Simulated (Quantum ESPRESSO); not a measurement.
# The valence band of H2CClF as photoemission sees it, part 3 of 12

Aim: the valence spectrum of H2CClF from He I to hard X-rays, and which orbitals make each feature.

Quantum ESPRESSO 7.5; DFT, PBEsol, plane waves, ultrasoft GBRV pseudopotentials, scalar-relativistic (the session's first sound run).

So far. Step 2 (The base run: self-consistent run): At this level the gap is 5.93 eV on the k-mesh of the self-consistent run, which can miss the band edges.

### Step 4. Projected DOS and spectra

projwfc.x splits the states by atom and shell, which the spectra need, since each shell has its own cross section.

Contents of projwfc.in:

```
&projwfc
  prefix = 'pes'
  outdir = './tmp'
  filpdos = 'pes'
  ngauss = 0
  degauss = 0.00735
  DeltaE = 0.05
  Emin = -34.03
  Emax = 13.97
/
```

Command:

```
$ OMP_NUM_THREADS=1 mpirun -n 4 projwfc.x -nk 4 -in projwfc.in > projwfc.out
```

Output:

```text
[banner, memory and clock lines left out]
Program PROJWFC v.7.5 starts

          URL

     ./tmp/pes.save/

     IMPORTANT: XC functional enforced from input :
     Exchange-correlation= PBESOL
                           (   1   4  10   8   0   0   0)
     Any further DFT definition will be discarded
     Please, verify this is what you really want

     G-vector sticks info

     negative rho (up, down):  3.000E-02 0.000E+00

     Gaussian broadening (read from input): ngauss,degauss=   0    0.007350

     Calling projwave ....

  Problem Sizes
  natomwfc =           28
  nbnd     =           44
  nkstot   =          130
  npwx     =         3890
  nkb      =           76

     Atomic states used for projection
     (read from pseudopotential files):

     state #   1: atom   1 (Cl ), wfc  1 (l=0 m= 1)
     state #   2: atom   1 (Cl ), wfc  2 (l=1 m= 1)
     state #   3: atom   1 (Cl ), wfc  2 (l=1 m= 2)
     state #   4: atom   1 (Cl ), wfc  2 (l=1 m= 3)
     state #   5: atom   2 (Cl ), wfc  1 (l=0 m= 1)
     state #   6: atom   2 (Cl ), wfc  2 (l=1 m= 1)
     state #   7: atom   2 (Cl ), wfc  2 (l=1 m= 2)
     state #   8: atom   2 (Cl ), wfc  2 (l=1 m= 3)
     state #   9: atom   3 (F  ), wfc  1 (l=0 m= 1)
     state #  10: atom   3 (F  ), wfc  2 (l=1 m= 1)
     state #  11: atom   3 (F  ), wfc  2 (l=1 m= 2)
     state #  12: atom   3 (F  ), wfc  2 (l=1 m= 3)
     state #  13: atom   4 (F  ), wfc  1 (l=0 m= 1)
     state #  14: atom   4 (F  ), wfc  2 (l=1 m= 1)
     state #  15: atom   4 (F  ), wfc  2 (l=1 m= 2)
     state #  16: atom   4 (F  ), wfc  2 (l=1 m= 3)
     state #  17: atom   5 (C  ), wfc  1 (l=0 m= 1)
     state #  18: atom   5 (C  ), wfc  2 (l=1 m= 1)
     state #  19: atom   5 (C  ), wfc  2 (l=1 m= 2)
     state #  20: atom   5 (C  ), wfc  2 (l=1 m= 3)
     state #  21: atom   6 (C  ), wfc  1 (l=0 m= 1)
     state #  22: atom   6 (C  ), wfc  2 (l=1 m= 1)
     state #  23: atom   6 (C  ), wfc  2 (l=1 m= 2)
     state #  24: atom   6 (C  ), wfc  2 (l=1 m= 3)
     state #  25: atom   7 (H  ), wfc  1 (l=0 m= 1)
     state #  26: atom   8 (H  ), wfc  1 (l=0 m= 1)
     state #  27: atom   9 (H  ), wfc  1 (l=0 m= 1)
     state #  28: atom  10 (H  ), wfc  1 (l=0 m= 1)

 k =   0.0000000000  0.0000000000  0.0000000000
==== e(   1) =   -24.43038 eV ====
     psi = 0.381*[#   9]+0.381*[#  13]+0.041*[#  17]+0.041*[#  21]+0.034*[#  18]
          +0.034*[#  22]+0.013*[#  20]+0.013*[#  24]+0.009*[#  27]+0.009*[#  28]
          +0.009*[#  10]+0.009*[#  14]+0.006*[#  25]+0.006*[#  26]+0.003*[#  12]
          +0.003*[#  16]+0.001*[#   1]
    |psi|^2 = 0.997
==== e(   2) =   -24.31263 eV ====
     psi = 0.395*[#   9]+0.395*[#  13]+0.040*[#  17]+0.040*[#  21]+0.028*[#  18]
          +0.028*[#  22]+0.016*[#  20]+0.016*[#  24]+0.009*[#  10]+0.009*[#  14]
          +0.003*[#  12]+0.003*[#  16]+0.003*[#  27]+0.003*[#  28]+0.002*[#  25]
          +0.002*[#  26]
    |psi|^2 = 0.997
==== e(   3) =   -15.23659 eV ====
     psi = 0.329*[#   1]+0.329*[#   5]+0.058*[#  17]+0.058*[#  21]+0.034*[#  18]
          +0.034*[#  22]+0.020*[#  25]+0.020*[#  26]+0.017*[#  19]+0.017*[#  23]
          +0.013*[#   9]+0.013*[#  13]+0.013*[#  27]+0.013*[#  28]+0.004*[#   3]
          +0.004*[#   7]+0.004*[#  10]+0.004*[#  14]+0.002*[#   2]+0.002*[#   6]

    |psi|^2 = 0.995
==== e(   4) =   -15.04874 eV ====
     psi = 0.327*[#   1]+0.327*[#   5]+0.066*[#  17]+0.066*[#  21]+0.026*[#  18]
          +0.026*[#  22]+0.019*[#  19]+0.019*[#  23]+0.013*[#   9]+0.013*[#  13]
          +0.011*[#  25]+0.011*[#  26]+0.011*[#  27]+0.011*[#  28]+0.008*[#  10]
          +0.008*[#  14]+0.006*[#   3]+0.006*[#   7]+0.006*[#   2]+0.006*[#   6]
          +0.001*[#   4]+0.001*[#   8]+0.001*[#  12]+0.001*[#  16]
    |psi|^2 = 0.995
==== e(   5) =   -10.45443 eV ====
     psi = 0.138*[#  17]+0.138*[#  21]+0.099*[#   1]+0.099*[#   5]+0.058*[#  10]
          +0.058*[#  14]+0.045*[#  25]+0.045*[#  26]+0.036*[#  27]+0.036*[#  28]
          +0.036*[#  12]+0.036*[#  16]+0.034*[#   9]+0.034*[#  13]+0.017*[#  19]
          +0.017*[#  23]+0.010*[#  20]+0.010*[#  24]+0.009*[#   3]+0.009*[#   7]
          +0.008*[#   2]+0.008*[#   6]+0.003*[#   4]+0.003*[#   8]+0.002*[#  11]
          +0.002*[#  15]
    |psi|^2 = 0.989
==== e(   6) =   -10.17668 eV ====
     psi = 0.154*[#  17]+0.154*[#  21]+0.093*[#   1]+0.093*[#   5]+0.063*[#  10]
          +0.063*[#  14]+0.043*[#   9]+0.043*[#  13]+0.032*[#  12]+0.032*[#  16]
          +0.024*[#  25]+0.024*[#  26]+0.020*[#   3]+0.020*[#   7]+0.020*[#  27]
[...]
+0.003*[#   8]
    |psi|^2 = 0.979
==== e(   7) =    -6.79094 eV ====
     psi = 0.136*[#  10]+0.136*[#  14]+0.092*[#  19]+0.092*[#  23]+0.060*[#  25]
[...]
+0.005*[#  17]+0.005*[#  21]
    |psi|^2 = 0.984
==== e(   8) =    -6.35582 eV ====
     psi = 0.099*[#  20]+0.099*[#  24]+0.094*[#  11]+0.094*[#  15]+0.088*[#  10]
[...]
+0.004*[#   3]+0.004*[#   7]+0.002*[#   9]+0.002*[#  13]
    |psi|^2 = 0.990
==== e(   9) =    -6.33208 eV ====
     psi = 0.148*[#  10]+0.148*[#  14]+0.096*[#  12]+0.096*[#  16]+0.090*[#  18]
[...]
+0.005*[#   5]
    |psi|^2 = 0.987
==== e(  10) =    -6.00890 eV ====
     psi = 0.145*[#  20]+0.145*[#  24]+0.078*[#  10]+0.078*[#  14]+0.065*[#  19]
[...]
+0.001*[#  17]+0.001*[#  21]+0.001*[#   9]+0.001*[#  13]
    |psi|^2 = 0.990
==== e(  11) =    -5.67505 eV ====
     psi = 0.164*[#  12]+0.164*[#  16]+0.088*[#   3]+0.088*[#   7]+0.073*[#  18]
[...]
+0.003*[#  19]+0.003*[#  23]+0.001*[#  25]+0.001*[#  26]
    |psi|^2 = 0.986
==== e(  12) =    -5.32007 eV ====
     psi = 0.132*[#  11]+0.132*[#  15]+0.092*[#  19]+0.092*[#  23]+0.069*[#   2]
[...]
+0.003*[#   4]+0.003*[#   8]
    |psi|^2 = 0.991
==== e(  13) =    -2.91976 eV ====
     psi = 0.151*[#  11]+0.151*[#  15]+0.100*[#   3]+0.100*[#   7]+0.090*[#  12]
[...]
+0.003*[#  18]+0.003*[#  22]
    |psi|^2 = 0.989
==== e(  14) =    -2.86685 eV ====
     psi = 0.185*[#  12]+0.185*[#  16]+0.092*[#   3]+0.092*[#   7]+0.074*[#  27]
[...]
+0.002*[#   5]+0.001*[#  25]+0.001*[#  26]
    |psi|^2 = 0.989
==== e(  15) =    -2.63573 eV ====
     psi = 0.149*[#  11]+0.149*[#  15]+0.112*[#  12]+0.112*[#  16]+0.041*[#   2]
[...]
+0.015*[#   4]+0.015*[#   8]
    |psi|^2 = 0.989
==== e(  16) =    -2.61524 eV ====
     psi = 0.294*[#  11]+0.294*[#  15]+0.056*[#  19]+0.056*[#  23]+0.054*[#   4]
[...]
+0.002*[#  16]+0.002*[#  10]+0.002*[#  14]
    |psi|^2 = 0.992
[...]
+0.002*[#   3]+0.002*[#   7]+0.001*[#  18]+0.001*[#  22]
[...]
+0.011*[#  26]+0.003*[#  27]+0.003*[#  28]
[...]
+0.002*[#  15]
[...]
+0.001*[#  12]+0.001*[#  16]
[...]
+0.002*[#   8]+0.001*[#  11]+0.001*[#  15]
[...]
+0.001*[#   1]+0.001*[#   5]
[...]
+0.002*[#  24]+0.002*[#  25]+0.002*[#  26]
[...]
+0.003*[#  12]+0.003*[#  16]+0.002*[#  20]+0.002*[#  24]
[...]
+0.001*[#   9]+0.001*[#  13]
[...]
+0.001*[#  21]
[...]
+0.003*[#  21]+0.002*[#  18]+0.002*[#  22]
[...]
+0.001*[#   6]
[...]
+0.003*[#   3]+0.003*[#   7]
[...]
+0.001*[#  17]+0.001*[#  19]+0.001*[#  21]+0.001*[#  23]
[...]
psi = 0.002*[#  25]+0.002*[#  26]
[...]
psi = 0.001*[#  17]+0.001*[#  21]+0.001*[#  25]+0.001*[#  26]
[...]
k =   0.0000000000  0.0000000000  0.1301581370
[...]
+0.002*[#  26]
[...]
+0.001*[#   4]+0.001*[#   8]
[...]
+0.001*[#   4]+0.001*[#   8]
[...]
+0.002*[#  15]+0.001*[#  18]+0.001*[#  22]
[...]
+0.003*[#   8]
[...]
+0.006*[#  17]+0.006*[#  21]+0.002*[#   4]+0.002*[#   8]
[...]
+0.007*[#   7]+0.006*[#   1]+0.006*[#   5]
[...]
+0.009*[#   8]+0.009*[#   1]+0.009*[#   5]
[...]
+0.001*[#   9]+0.001*[#  13]+0.001*[#   3]+0.001*[#   7]
[...]
+0.001*[#   8]
[...]
+0.003*[#   4]+0.003*[#   8]+0.002*[#  27]+0.002*[#  28]
[...]
+0.006*[#  18]+0.006*[#  22]
[...]
+0.011*[#  18]+0.011*[#  22]
[...]
+0.001*[#  13]
[...]
+0.006*[#  18]+0.006*[#  22]+0.001*[#   1]+0.001*[#   5]
[...]
+0.002*[#   9]+0.002*[#  13]+0.001*[#  18]+0.001*[#  22]
[...]
+0.002*[#  18]+0.002*[#  22]+0.001*[#  17]+0.001*[#  21]
[...]
+0.001*[#  12]+0.001*[#  14]+0.001*[#  16]
[...]
+0.003*[#  13]
[...]
+0.005*[#  15]
[...]
+0.001*[#   5]+0.001*[#   7]
[...]
+0.005*[#   6]+0.002*[#  11]+0.002*[#  15]
[...]
+0.001*[#   7]
[...]
+0.006*[#  14]+0.002*[#  12]+0.002*[#  16]+0.001*[#   9]
[...]
+0.002*[#  17]+0.002*[#  21]
[...]
+0.001*[#  16]
[...]
+0.002*[#   6]+0.001*[#  10]+0.001*[#  14]
[...]
+0.003*[#  14]+0.002*[#  27]+0.002*[#  28]
[...]
psi = 0.002*[#  18]+0.002*[#  22]+0.001*[#  27]+0.001*[#  28]
[...]
+0.001*[#  28]+0.001*[#  18]+0.001*[#  22]
[...]
k =   0.0000000000  0.0000000000  0.2603162740
[...]
+0.003*[#  16]+0.001*[#   2]+0.001*[#   6]
[...]
+0.002*[#  22]+0.001*[#  11]+0.001*[#  15]
[...]
psi = 0.003*[#  18]+0.003*[#  22]+0.001*[#  27]+0.001*[#  28]
[...]
k =   0.0000000000  0.0000000000 -0.3904744110
[...]
k =   0.0000000000  0.1513067483  0.0000000000
[...]
k =   0.0000000000  0.1513067483  0.1301581370
[...]
[... cut ...]
[...]
+0.001*[#   9]+0.001*[#  13]
[...]
+0.002*[#  28]+0.001*[#   1]+0.001*[#   5]
[...]
+0.001*[#   9]+0.001*[#  13]
[...]
+0.001*[#  11]+0.001*[#  15]
[...]
+0.001*[#   3]+0.001*[#   7]
[...]
+0.001*[#  13]+0.001*[#  12]+0.001*[#  16]
[...]
+0.002*[#  16]+0.002*[#   9]+0.002*[#  13]
[...]
+0.001*[#  21]
[...]
+0.003*[#  18]+0.003*[#  22]
[...]
+0.004*[#  21]+0.004*[#  22]+0.001*[#  10]+0.001*[#  14]
[...]
+0.002*[#  10]+0.002*[#  14]+0.002*[#  27]+0.002*[#  28]
[...]
+0.003*[#  18]+0.003*[#  22]
[...]
+0.002*[#  19]+0.002*[#  23]+0.001*[#  12]+0.001*[#  16]
[...]
k =  -0.5000000000  0.4539202450 -0.5549143978
[...]
+0.002*[#  28]
[...]
+0.001*[#  20]+0.001*[#  24]+0.001*[#   4]+0.001*[#   8]
[...]
+0.001*[#  20]+0.001*[#  24]+0.001*[#   4]+0.001*[#   8]
[...]
+0.003*[#  15]
[...]
+0.002*[#  15]
[...]
+0.003*[#   5]+0.002*[#  27]+0.002*[#  28]
[...]
+0.006*[#  21]+0.003*[#   9]+0.003*[#  13]
[...]
+0.002*[#   6]+0.002*[#   1]+0.002*[#   5]
[...]
+0.004*[#   6]
[...]
+0.003*[#  27]+0.003*[#  28]+0.002*[#   9]+0.002*[#  13]
[...]
+0.001*[#  21]
[...]
+0.001*[#  27]+0.001*[#  28]+0.001*[#   1]+0.001*[#   5]
[...]
+0.002*[#  18]+0.002*[#  22]+0.001*[#   2]+0.001*[#   6]
[...]
+0.001*[#  26]
    |psi|^2 = 0.991
==== e(  16) =    -2.55795 eV ====
     psi = 0.203*[#  11]+0.203*[#  15]+0.066*[#   2]+0.066*[#   6]+0.056*[#   3]
[...]
+0.002*[#   5]
    |psi|^2 = 0.990
==== e(  17) =    -1.52809 eV ====
     psi = 0.198*[#   2]+0.198*[#   6]+0.184*[#   4]+0.184*[#   8]+0.037*[#   3]
[...]
|psi|^2 = 0.993
==== e(  18) =    -1.33652 eV ====
     psi = 0.225*[#   4]+0.225*[#   8]+0.174*[#   2]+0.174*[#   6]+0.024*[#   3]
[...]
|psi|^2 = 0.993
==== e(  19) =    -0.67288 eV ====
     psi = 0.156*[#   3]+0.156*[#   7]+0.145*[#   4]+0.145*[#   8]+0.059*[#   2]
[...]
+0.004*[#  18]+0.004*[#  22]
    |psi|^2 = 0.984
==== e(  20) =    -0.65917 eV ====
     psi = 0.181*[#   3]+0.181*[#   7]+0.110*[#   4]+0.110*[#   8]+0.092*[#   2]
[...]
+0.006*[#  18]+0.006*[#  22]
    |psi|^2 = 0.988
==== e(  21) =     5.62494 eV ====
     psi = 0.087*[#  18]+0.087*[#  22]+0.072*[#  19]+0.072*[#  23]+0.069*[#   3]
[...]
+0.030*[#   1]+0.030*[#   5]+0.025*[#  20]+0.025*[#  24]+0.017*[#   4]
          +0.017*[#   8]+0.010*[#  10]+0.010*[#  14]+0.009*[#  25]+0.009*[#  26]
          +0.007*[#  11]+0.007*[#  15]+0.004*[#   9]+0.004*[#  13]+0.003*[#  12]
          +0.003*[#  16]+0.002*[#  27]+0.002*[#  28]
    |psi|^2 = 0.886
==== e(  22) =     5.98551 eV ====
     psi = 0.084*[#   3]+0.084*[#   7]+0.079*[#  18]+0.079*[#  22]+0.069*[#  19]
          +0.069*[#  23]+0.057*[#   2]+0.057*[#   6]+0.045*[#  17]+0.045*[#  21]
          +0.027*[#  20]+0.027*[#  24]+0.026*[#   1]+0.026*[#   5]+0.015*[#   4]
          +0.015*[#   8]+0.006*[#  27]+0.006*[#  28]+0.005*[#  10]+0.005*[#  14]
          +0.005*[#  25]+0.005*[#  26]+0.004*[#  11]+0.004*[#  15]+0.004*[#  12]
          +0.004*[#  16]+0.002*[#   9]+0.002*[#  13]
    |psi|^2 = 0.857
==== e(  23) =     7.12278 eV ====
     psi = 0.116*[#  18]+0.116*[#  22]+0.066*[#  20]+0.066*[#  24]+0.032*[#  10]
          +0.032*[#  14]+0.024*[#  25]+0.024*[#  26]+0.019*[#   9]+0.019*[#  13]
          +0.
```

Run time: 2.4 s. Hardware: 4 MPI ranks of Arm Neoverse V1, shared host; 10 s of CPU time.

This step gave:

```
zero of energy                                 : valence-band maximum
gap from the DOS mesh                          : 5.922 eV
share of occupied states in no projected shell : 0.0092 of the occupied states in the window
```

The DOS has structure finer than the step of the table below, so its rows give means over 1 eV, whole bins alone (the curve runs from -24.1 to 14.6 eV). Peaks (eV: height): total -23.8: 17.5, -14.5: 15.3, -5.8: 14.6, -1.9: 14.8; F 2p -5.8: 6.01, -5.0: 3.97, -2.2: 8.03, -1.9: 8.15; Cl 3p -5.0: 2.91, -1.9: 3.72, -0.9: 10.3, -0.3: 7.41; C 2p -5.8: 5.11, -5.0: 2.52, 6.5: 2.46, 7.5: 2.05; H 1s -9.9: 1.81, -5.8: 1.88, 9.2: 1.76, 9.9: 1.42.

Table of DOS by E, zero at the valence-band maximum; means over each step; 7 of 8 lines; values in states/eV/cell:

| E (eV) | total | F 2p | Cl 3p | C 2p | H 1s | C 2s | Cl 3s |
| --- | --- | --- | --- | --- | --- | --- | --- |
| -23 | 0.0517 | 0.00125 | 1.5e-4 | 0.00471 | 6.6e-4 | 0.00415 | 9.7e-5 |
| -22 | 0 | 0 | 0 | 0 | 0 | 0 | 0 |
| -21 | 0 | 0 | 0 | 0 | 0 | 0 | 0 |
| -20 | 0 | 0 | 0 | 0 | 0 | 0 | 0 |
| -19 | 0 | 0 | 0 | 0 | 0 | 0 | 0 |
| -18 | 0 | 0 | 0 | 0 | 0 | 0 | 0 |
| -17 | 0 | 0 | 0 | 0 | 0 | 0 | 0 |
| -16 | 0 | 0 | 0 | 0 | 0 | 0 | 0 |
| -15 | 1.49 | 0.0209 | 0.0290 | 0.148 | 0.0726 | 0.186 | 0.988 |
| -14 | 2.51 | 0.0352 | 0.0543 | 0.244 | 0.102 | 0.316 | 1.68 |
| -13 | 0 | 0 | 0 | 0 | 0 | 0 | 0 |
| -12 | 0 | 0 | 0 | 0 | 0 | 0 | 0 |
| -11 | 0 | 0 | 0 | 0 | 0 | 0 | 0 |
| -10 | 3.86 | 0.726 | 0.196 | 0.209 | 0.603 | 1.10 | 0.687 |
| -9 | 0.141 | 0.0269 | 0.00707 | 0.00732 | 0.0173 | 0.0420 | 0.0265 |
| -8 | 0 | 0 | 0 | 0 | 0 | 0 | 0 |
| -7 | 5.0e-4 | 2.4e-4 | 2.2e-5 | 1.5e-4 | 6.7e-5 | 5.4e-6 | 0 |
| -6 | 7.13 | 3.00 | 0.342 | 2.45 | 0.942 | 0.0923 | 0.0425 |
| -5 | 4.87 | 1.86 | 1.13 | 1.33 | 0.199 | 0.0198 | 0.254 |
| -4 | 0.00365 | 0.00155 | 8.7e-4 | 8.8e-4 | 6.9e-5 | 5.8e-6 | 2.5e-4 |
| -3 | 0.0940 | 0.0544 | 0.0211 | 0.00734 | 0.0102 | 1.0e-4 | 4.5e-5 |
| -2 | 7.90 | 4.45 | 1.95 | 0.735 | 0.646 | 0.0212 | 0.0181 |
| -1 | 4.27 | 0.314 | 3.71 | 0.0951 | 0.0960 | 0.0184 | 0.00331 |
| 0 | 3.73 | 0.241 | 2.90 | 0.233 | 0.314 | 0.00555 | 0.00469 |
| 1 | 0 | 0 | 0 | 0 | 0 | 0 | 0 |
| 2 | 0 | 0 | 0 | 0 | 0 | 0 | 0 |
| 3 | 0 | 0 | 0 | 0 | 0 | 0 | 0 |
| 4 | 0 | 0 | 0 | 0 | 0 | 0 | 0 |
| 5 | 0 | 0 | 0 | 0 | 0 | 0 | 0 |
| 6 | 2.65 | 0.0748 | 0.728 | 0.911 | 0.124 | 0.296 | 0.143 |
| 7 | 2.30 | 0.0996 | 0.459 | 0.751 | 0.188 | 0.182 | 0.0677 |
| 8 | 3.34 | 0.311 | 0.155 | 1.28 | 0.284 | 0.157 | 0.0216 |
| 9 | 3.78 | 0.151 | 0.0791 | 0.692 | 0.998 | 0.231 | 0.0174 |
| 10 | 3.87 | 0.0986 | 0.0519 | 0.512 | 1.09 | 0.174 | 0.00516 |
| 11 | 3.51 | 0.0623 | 0.0277 | 0.302 | 0.429 | 0.0856 | 0.00284 |
| 12 | 4.24 | 0.0783 | 0.0243 | 0.235 | 0.226 | 0.0863 | 0.00309 |
| 13 | 3.81 | 0.0484 | 0.0179 | 0.175 | 0.156 | 0.0645 | 0.00266 |
| 14 | 4.11 | 0.0436 | 0.0158 | 0.161 | 0.164 | 0.0707 | 0.00295 |

Sums over each group's atoms; a table of it gives point samples, which can step over narrow peaks. The DOS of the group by E, zero at the valence-band maximum; 7 of 8 lines; values in states/eV:

| E (eV) | F3: F 2p | Cl1: Cl 3p | C5: C 2p | H9: H 1s | H7: H 1s | C5: C 2s | Cl1: Cl 3s |
| --- | --- | --- | --- | --- | --- | --- | --- |
| -17.5 | 0 | 0 | 0 | 0 | 0 | 0 | 0 |
| -15.0 | 1.7e-4 | 1.8e-4 | 0.00117 | 2.8e-4 | 4.3e-4 | 0.00141 | 0.00746 |
| -12.5 | 0 | 0 | 0 | 0 | 0 | 0 | 0 |
| -10.0 | 0.620 | 0.183 | 0.181 | 0.253 | 0.311 | 0.948 | 0.568 |
| -7.5 | 0 | 0 | 0 | 0 | 0 | 0 | 0 |
| -5.0 | 3.55 | 2.66 | 2.25 | 0.0709 | 0.105 | 0.0365 | 0.567 |
| -2.5 | 1.19 | 0.468 | 0.159 | 0.139 | 0.0709 | 0.00312 | 0.00131 |
| 0.0 | 0.286 | 3.20 | 0.306 | 0.184 | 0.165 | 0.00415 | 0.00319 |
| 2.5 | 0 | 0 | 0 | 0 | 0 | 0 | 0 |
| 5.0 | 0 | 0 | 0 | 0 | 0 | 0 | 0 |
| 7.5 | 0.350 | 0.242 | 1.62 | 0.175 | 0.214 | 0.151 | 0.0392 |
| 10.0 | 0.102 | 0.0547 | 0.539 | 0.777 | 0.507 | 0.201 | 0.00490 |
| 12.5 | 0.0593 | 0.0174 | 0.170 | 0.0992 | 0.0737 | 0.0874 | 0.00232 |

Simulated valence spectra by photon energy, shown to 13 eV, since a deeper line would dwarf them at some energies; the 100 % can be that line's tail at the edge; this run's widths, added to any smearing of the DOS itself: Gaussian 0.15 eV, Lorentzian 0.2 eV plus 0.05 an eV of depth. Table of intensity by binding energy, zero at the valence-band maximum; values in % of the maximum within 13 eV:

| binding energy (eV) | 21.2 eV | 150 eV | 250 eV | 1486.7 eV | 5414.7 eV |
| --- | --- | --- | --- | --- | --- |
| -1.0 | 2.52 | 1.90 | 2.38 | 2.53 | 1.31 |
| -0.5 | 6.03 | 4.12 | 5.37 | 5.76 | 2.59 |
| 0.0 | 54.3 | 32.9 | 44.9 | 49.6 | 19.6 |
| 0.5 | 77.4 | 48.6 | 66.9 | 74.4 | 29.4 |
| 1.0 | 62.4 | 42.6 | 57.3 | 62.1 | 24.7 |
| 1.5 | 23.4 | 24.9 | 26.4 | 18.6 | 7.60 |
| 2.0 | 82.0 | 99.0 | 99.1 | 58.3 | 22.0 |
| 2.5 | 28.5 | 34.7 | 34.7 | 20.5 | 8.01 |
| 3.0 | 6.60 | 7.42 | 7.61 | 5.45 | 3.04 |
| 3.5 | 4.67 | 4.90 | 5.09 | 4.30 | 3.10 |
| 4.0 | 6.30 | 6.31 | 6.56 | 6.05 | 5.00 |
| 4.5 | 18.6 | 18.5 | 19.3 | 18.8 | 16.6 |
| 5.0 | 51.2 | 49.3 | 51.6 | 49.7 | 43.0 |
| 5.5 | 53.0 | 46.5 | 44.6 | 31.1 | 22.6 |
| 6.0 | 55.0 | 51.0 | 48.1 | 31.3 | 21.9 |
| 6.5 | 16.0 | 15.5 | 14.8 | 10.6 | 8.11 |
| 7.0 | 5.49 | 5.54 | 5.54 | 5.25 | 4.86 |
| 7.5 | 3.10 | 3.43 | 3.64 | 4.57 | 4.84 |
| 8.0 | 2.37 | 3.01 | 3.40 | 5.40 | 6.20 |
| 8.5 | 2.51 | 3.73 | 4.45 | 8.33 | 9.97 |
| 9.0 | 4.27 | 7.26 | 8.98 | 18.3 | 22.3 |
| 9.5 | 12.6 | 22.7 | 28.4 | 59.6 | 72.8 |
| 10.0 | 14.1 | 24.8 | 31.1 | 65.2 | 79.6 |
| 10.5 | 4.34 | 7.72 | 9.70 | 20.7 | 25.6 |
| 11.0 | 1.85 | 3.48 | 4.43 | 10.0 | 12.8 |
| 11.5 | - | 2.30 | 3.01 | 7.53 | 10.1 |
| 12.0 | - | 1.98 | 2.68 | 7.58 | 10.6 |
| 12.5 | - | 2.12 | 3.01 | 9.54 | 13.9 |

(Part 3 of 12 ends here.)

[Logs are printed without paths, hosts, clocks, repeated set-up lines and the standing remarks that a program may print on its own settings, such as how far it seeks lower states.]

[Hosts, paths, dates, database ids (printed as entryN), source tags and the programs' standing remarks are cut or masked in the printed files.]

[Maps of the electrostatic potential energy from the unnamed code leave out the sawtooth potential of an applied field or a dipole correction, so their vacuum need not be flat; work functions include it.]

[Peak lists hold at most the 14 tallest peaks of each spectrum; further lines can be left out.]
